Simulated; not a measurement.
# The 1T-MgF2 bilayer (AA) between two gates, part 2 of 2

Aim: screening and gap of the neutral 1T-MgF2 bilayer (AA) between oppositely charged gates.

Plane-wave DFT, PBE-D3(BJ), built-in PAW.

So far, gap, the smaller of path and mesh (eV): step 3 (gated layer, displacement field 0, start network) 7.19; step 5 (displacement field -1.81 V/nm) 6.97; step 6 (displacement field 3.62 V/nm) 6.55; step 7 (displacement field -3.62 V/nm) 6.55; step 8 (displacement field 5.43 V/nm) 6.05.

## (10) The same run with other settings

This step: plane-wave DFT, PBE-D3(BJ), built-in PAW.

A run with a changed input: it repeats the earlier run at 1.81 V/nm with kpoints.mp_grid.grid from [30, 30, 1] to [45, 45, 1] and scf.algorithm to density_mixing.

input.yaml reads:

```yaml
crystal:
  lattice:
    - [3.0944337762, 0.0, 0.0]
    - [-1.5472168881, 2.6798582605, 0.0]
    - [0.0, 0.0, 42.6389842205]
  atoms:
    - { symbol: F, position: [0.6666666667, 0.3333333333, 0.4256668007] }
    - { symbol: Mg, position: [0.0, 0.0, 0.4478683586] }
    - { symbol: F, position: [0.3333333333, 0.6666666667, 0.4699591049] }
    - { symbol: F, position: [0.6666666667, 0.3333333333, 0.5300408951] }
    - { symbol: Mg, position: [0.0, 0.0, 0.5521316414] }
    - { symbol: F, position: [0.3333333333, 0.6666666667, 0.5743331993] }
  periodic: [true, true, false]
  symmetry: { detect: true }
kpoints:
  mp_grid: { grid: [45, 45, 1] }
  band_path:
    path: [[0, 0, 0], [0.5, 0, 0], [0.33333333, 0.33333333, 0], [0, 0, 0]]
    npoints: 16
hamiltonian:
  xc: pbe
  dispersion: d3bj
scf:
  occupations: { method: fermi_dirac, width: 0.02585 }
  convergence: { dr2_threshold: 1.0e-10 }
  algorithm: density_mixing
output:
  forces: true
  eigenvalues: true
  write_potential: true
  write_density: true
  volumetric_format: npy
external_charges:
  - { charge: 0, barrier: 10, axis: 3, height: 27.989, sigma: 0.25 }
  - { charge: -0.008293, axis: 3, height: 29.489, sigma: 0.5 }
  - { charge: 0, barrier: 10, axis: 3, height: 14.65, sigma: 0.25 }
  - { charge: 0.008293, axis: 3, height: 13.15, sigma: 0.5 }
```

Launch:

```bash
$ dft run input.yaml --threads 4 --pin off --max-ram 6144MiB --backend cpu --events-out ev --progress --plain --runs-dir out
```

The job ended after 60 s (4 threads of Intel Xeon Platinum 8375C at 2.90GHz (Ice Lake), shared host; peak memory 1.7 GiB).

Numbers from this step:

```yaml
gap_on_the_k_mesh: 6.970 eV
gap_along_the_path: 6.971 eV
smallest_direct_gap_along_the_path: 7.127 eV
gap_the_smaller_of_path_and_mesh: 6.970 eV
potential_beyond_the_upper_barrier_and_gate_less_the_barrier_from_the_fermi_level: 7.111 eV
```

Electronic bands along the path, in eV, zero at the Fermi level of the run, which the smearing sets inside the gap:

```
  point  band 21  band 22  band 23  band 24  band 25  band 26  band 27  band 28
      Γ    -4.32    -3.95    -3.95    -3.70     3.43     4.32     5.63     6.87
halfway    -4.39    -4.05    -3.99    -3.55     5.28     5.98     6.88     8.15
      M    -4.31    -4.15    -4.04    -3.82     8.55     8.69     9.04     9.39
halfway    -4.39    -4.23    -3.95    -3.77     8.94     9.12     9.45     9.77
      K    -4.33    -4.26    -3.86    -3.77     9.32     9.96    10.06    10.28
halfway    -4.31    -4.16    -3.97    -3.55     5.80     6.46     7.29     8.55
      Γ    -4.32    -3.95    -3.95    -3.70     3.43     4.32     5.63     6.87
```

Force by atom:

```
atom  x (eV/Å)  y (eV/Å)  z (eV/Å)   size
  F1     0.000     0.000    -0.079  0.079
 Mg2     0.000     0.000     0.160  0.160
  F3     0.000     0.000    -0.080  0.080
  F4     0.000     0.000    -0.080  0.080
 Mg5     0.000     0.000     0.159  0.159
  F6     0.000     0.000    -0.080  0.080
```

```
                                                                                quantity  this run  earlier run  difference
                                                                 gap along the path (eV)     6.971        6.971      1.0e-6
                                                 smallest direct gap along the path (eV)     7.127        7.127      1.0e-6
                                                                  gap on the k-mesh (eV)     6.970        6.970      5.9e-7
potential beyond the upper barrier and gate, less the barrier, from the Fermi level (eV)     7.111        7.111     -9.3e-5
```

Nothing in the table moves by 0.01 in its unit.

## (11) Varying the input: scf.lower_state_search = "off"

Another changed input: it repeats the earlier run at 1.81 V/nm with scf.lower_state_search to off.

input.yaml, as its differences from that of step 10:

```diff
@@ -15,3 +15,3 @@
 kpoints:
-  mp_grid: { grid: [45, 45, 1] }
+  mp_grid: { grid: [30, 30, 1] }
   band_path:
@@ -25,3 +25,3 @@
   convergence: { dr2_threshold: 1.0e-10 }
-  algorithm: density_mixing
+  lower_state_search: "off"
 output:
```

Run time: 30 s. Hardware: 4 threads; peak memory 1.1 GiB.

The electronic bands at the labelled points (eV, zero at the Fermi level of the run, which the smearing sets inside the gap):

```
  point  band 21  band 22  band 23  band 24  band 25  band 26  band 27  band 28
      Γ    -4.32    -3.95    -3.95    -3.70     3.43     4.32     5.63     6.87
halfway    -4.39    -4.05    -3.99    -3.55     5.28     5.98     6.88     8.15
      M    -4.31    -4.15    -4.04    -3.82     8.55     8.69     9.04     9.39
halfway    -4.39    -4.23    -3.95    -3.77     8.94     9.12     9.45     9.77
      K    -4.33    -4.26    -3.86    -3.77     9.32     9.96    10.06    10.28
halfway    -4.31    -4.16    -3.97    -3.55     5.80     6.46     7.29     8.55
      Γ    -4.32    -3.95    -3.95    -3.70     3.43     4.32     5.63     6.87
```

Force by atom:

```
atom  x (eV/Å)  y (eV/Å)  z (eV/Å)   size
  F1     0.000     0.000    -0.079  0.079
 Mg2     0.000     0.000     0.160  0.160
  F3     0.000     0.000    -0.080  0.080
  F4     0.000     0.000    -0.080  0.080
 Mg5     0.000     0.000     0.159  0.159
  F6     0.000     0.000    -0.080  0.080
```

```
                                                                                quantity  this run  earlier run  difference
                                                                 gap along the path (eV)     6.971        6.971           0
                                                 smallest direct gap along the path (eV)     7.127        7.127           0
                                                                  gap on the k-mesh (eV)     6.970        6.970           0
potential beyond the upper barrier and gate, less the barrier, from the Fermi level (eV)     7.111        7.111           0
```

Nothing in the table moves by 0.01 in its unit.

## (12) Outcome

| Quantity | Value |
| --- | --- |
| gap with uncharged gates | 7.19 eV |
| electrostatic distance between the gates | 12.3 Å |
| geometric distance between the gates | 16.3 Å |
| gap at 5.43 V/nm | 6.05 eV |

What this shows: The gap goes from 7.19 to 6.05 eV at 5.4 V/nm. The layers screen the field: the voltage is that of a vacuum gap 4.1 Å narrower than the real distance. The gates are charged sheets behind model barriers, not atoms. Gaps are the smaller of those on the path and on the mesh; band edges between these points would make them smaller still.

[Logs are printed without paths, hosts, clocks, repeated set-up lines and the standing remarks that a program may print on its own settings, such as how far it seeks lower states.]

[Hosts, paths, dates, database ids (printed as entryN), source tags and the programs' standing remarks are cut or masked in the printed files.]

[Maps of the electrostatic potential energy from the program leave out the sawtooth potential of an applied field or a dipole correction, so their vacuum need not be flat; planar profiles and work functions include it.]
